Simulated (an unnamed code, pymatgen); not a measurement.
# ZnGaGePb₂: diffraction from a script

Aim: the powder lines of ZnGaGePb2, from the structure by a short script. The structure is made up (other elements in a known structure type) and was relaxed with DFT (r2SCAN) in that symmetry; it need not be stable.

Library: pymatgen 2026.9.24; kinematic powder X-ray diffraction, neutral independent atoms without anomalous dispersion, Lorentz-polarisation factor of an unpolarised beam without monochromator. For the neutron runs: kinematic powder neutron diffraction, constant wavelength, bound coherent scattering lengths of natural elements, Lorentz factor 1/(sin² θ cos θ), nuclear scattering alone.

## Run 1: Cu Kα1 X-rays, λ = 1.54056 Å

Contents of sample.cif:

```cif
data_sample
_cell_length_a 5.06994
_cell_length_b 5.06994
_cell_length_c 10.50132
_cell_angle_alpha 90.0000
_cell_angle_beta 90.0000
_cell_angle_gamma 90.0000
_space_group_name_H-M_alt 'I4mm'
_space_group_IT_number 107
loop_
_space_group_symop_operation_xyz
  'x,y,z'
  '-y,x,z'
  '-x,-y,z'
  'y,-x,z'
  '-x,y,z'
  'y,x,z'
  'x,-y,z'
  '-y,-x,z'
  'x+1/2,y+1/2,z+1/2'
  '-y+1/2,x+1/2,z+1/2'
  '-x+1/2,-y+1/2,z+1/2'
  'y+1/2,-x+1/2,z+1/2'
  '-x+1/2,y+1/2,z+1/2'
  'y+1/2,x+1/2,z+1/2'
  'x+1/2,-y+1/2,z+1/2'
  '-y+1/2,-x+1/2,z+1/2'
loop_
_atom_site_label
_atom_site_type_symbol
_atom_site_fract_x
_atom_site_fract_y
_atom_site_fract_z
_atom_site_occupancy
  Pb1 Pb 0.000000 0.500000 0.35073 1
  Ge1 Ge 0.500000 0.500000 0.48708 1
  Ga1 Ga 0.000000 0.000000 0.21809 1
  Zn1 Zn 0.500000 0.500000 0.11496 1
```

run.py:

```python
from pymatgen.analysis.diffraction.xrd import XRDCalculator
from pymatgen.core import Structure

s = Structure.from_file("sample.cif")
print(s.composition.formula, "|", len(s), "sites | density %.3f g/cm^3" % s.density)
calc = XRDCalculator(wavelength="CuKa1", debye_waller_factors={"Pb": 0.46, "Ge": 0.65, "Ga": 0.67, "Zn": 0.94})
pat = calc.get_pattern(s, two_theta_range=(0, 70))
rows = sorted(zip(pat.y, pat.x, pat.d_hkls, pat.hkls), key=lambda r: -r[0])[:25]
print("the strongest lines\n     I   2theta       d  hkl")
for i, tt, d, hkls in rows:
    print("%6.1f %8.3f %7.4f  " % (i, tt, d) + " ".join("(" + " ".join(map(str, h["hkl"])) + ")x%d" % h["multiplicity"] for h in hkls))
```

```console
$ python run.py
```

```text
Zn2 Ga2 Ge2 Pb4 | 10 sites | density 7.655 g/cm^3
the strongest lines
     I   2theta       d  hkl
 100.0   30.160  2.9607  (1 1 2)x8
  52.2   35.379  2.5350  (2 0 0)x4
  41.2   16.872  5.2507  (0 0 2)x2
  37.3   42.651  2.1181  (1 1 4)x8
  26.4   60.311  1.5334  (3 1 2)x16
  20.6   39.440  2.2828  (2 0 2)x8
  17.9   50.900  1.7925  (2 2 0)x4
  17.5   68.520  1.3683  (3 1 4)x16
  11.4   24.815  3.5850  (1 1 0)x4
  10.9   49.972  1.8236  (2 0 4)x8
  10.5   58.649  1.5728  (1 1 6)x8
   9.0   31.020  2.8806  (1 0 3)x8
   8.3   54.011  1.6964  (2 2 2)x8
   8.1   34.124  2.6253  (0 0 4)x2
   7.3   64.662  1.4403  (2 0 6)x8
   5.4   62.710  1.4804  (2 2 4)x8
   5.0   47.753  1.9030  (2 1 3)x16
   4.4   46.779  1.9404  (1 0 5)x8
   3.9   59.990  1.5408  (2 1 5)x16
   3.5   52.221  1.7502  (0 0 6)x2
   2.6   57.429  1.6033  (3 1 0)x8
   2.1   19.426  4.5657  (1 0 1)x8
   1.1   60.813  1.5219  (3 0 3)x8
   0.6   40.676  2.2163  (2 1 1)x16
   0.1   67.103  1.3937  (3 2 1)x16
```

Run time: 1.5 s on 4 threads of Arm Neoverse V1, with other jobs on the host, peak memory 0.17 GiB.

25 lines are printed; the strongest is 112 at 30.16° (d = 2.961 Å).

## Run 2: neutrons of λ = 1.1545 Å

run.py:

```python
from pymatgen.analysis.diffraction.neutron import NDCalculator
from pymatgen.core import Lattice, Structure

s = Structure.from_spacegroup(
    "I4mm", Lattice.tetragonal(5.06994, 10.50132),
    ["Pb", "Ge", "Ga", "Zn"],
    [[0, 0.5, 0.35073],
     [0.5, 0.5, 0.48708],
     [0, 0, 0.21809],
     [0.5, 0.5, 0.11496]], tol=1e-3)
print(s.composition.formula, "|", len(s), "sites | density %.3f g/cm^3" % s.density)
calc = NDCalculator(wavelength=1.1545, debye_waller_factors={"Pb": 0.42, "Ge": 0.64, "Ga": 0.62, "Zn": 0.83})
pat = calc.get_pattern(s, two_theta_range=(1, 50))
print("two_theta,d_spacing,intensity,reflections")
for tt, d, i, hkls in zip(pat.x, pat.d_hkls, pat.y, pat.hkls):
    if i < 2:
        continue
    print(f"{tt:.3f},{d:.4f},{i:.2f}," + " ".join("(" + " ".join(map(str, h["hkl"])) + ")x%d" % h["multiplicity"] for h in hkls))
```

```console
$ python run.py
```

```text
Zn2 Ga2 Ge2 Pb4 | 10 sites | density 7.655 g/cm^3
two_theta,d_spacing,intensity,reflections
12.624,5.2507,14.91,(0 0 2)x2
14.527,4.5657,12.51,(1 0 1)x8
22.486,2.9607,100.00,(1 1 2)x8
23.120,2.8806,28.48,(1 0 3)x8
25.404,2.6253,2.43,(0 0 4)x2
26.325,2.5350,84.33,(2 0 0)x4
29.294,2.2828,11.41,(2 0 2)x8
30.195,2.2163,5.85,(2 1 1)x16
31.630,2.1181,60.25,(1 1 4)x8
34.615,1.9404,21.74,(1 0 5)x8
35.316,1.9030,24.19,(2 1 3)x16
36.908,1.8236,4.71,(2 0 4)x8
37.572,1.7925,41.52,(2 2 0)x4
38.515,1.7502,4.93,(0 0 6)x2
39.789,1.6964,6.39,(2 2 2)x8
43.064,1.5728,13.86,(1 1 6)x8
44.005,1.5408,26.76,(2 1 5)x16
44.229,1.5334,52.38,(3 1 2)x16
44.580,1.5219,7.54,(3 0 3)x8
45.902,1.4804,3.12,(2 2 4)x8
47.255,1.4403,13.34,(2 0 6)x8
48.936,1.3937,2.29,(3 2 1)x16
49.906,1.3683,49.71,(3 1 4)x16
```

It took 1.4 s on 4 threads of Arm Neoverse V1 (shared host), peak memory 0.17 GiB.

23 lines are printed; the strongest is 112 at 22.49° (d = 2.961 Å).

**Reading.** The cell of run 1 is tetragonal, I4mm. All indices obey h+k+l=2n, so the lattice is body-centred (I). The space group sets no further condition on zones or rows. Absences alone leave I4, I-4, I4/m, I422, I4mm, I-4m2, I-42m and I4/mmm; intensities must choose among them.

[Logs are printed without paths, hosts, clocks, repeated set-up lines and the standing remarks that a program may print on its own settings, such as how far it seeks lower states.]

[A formula made up here can match a known compound.]
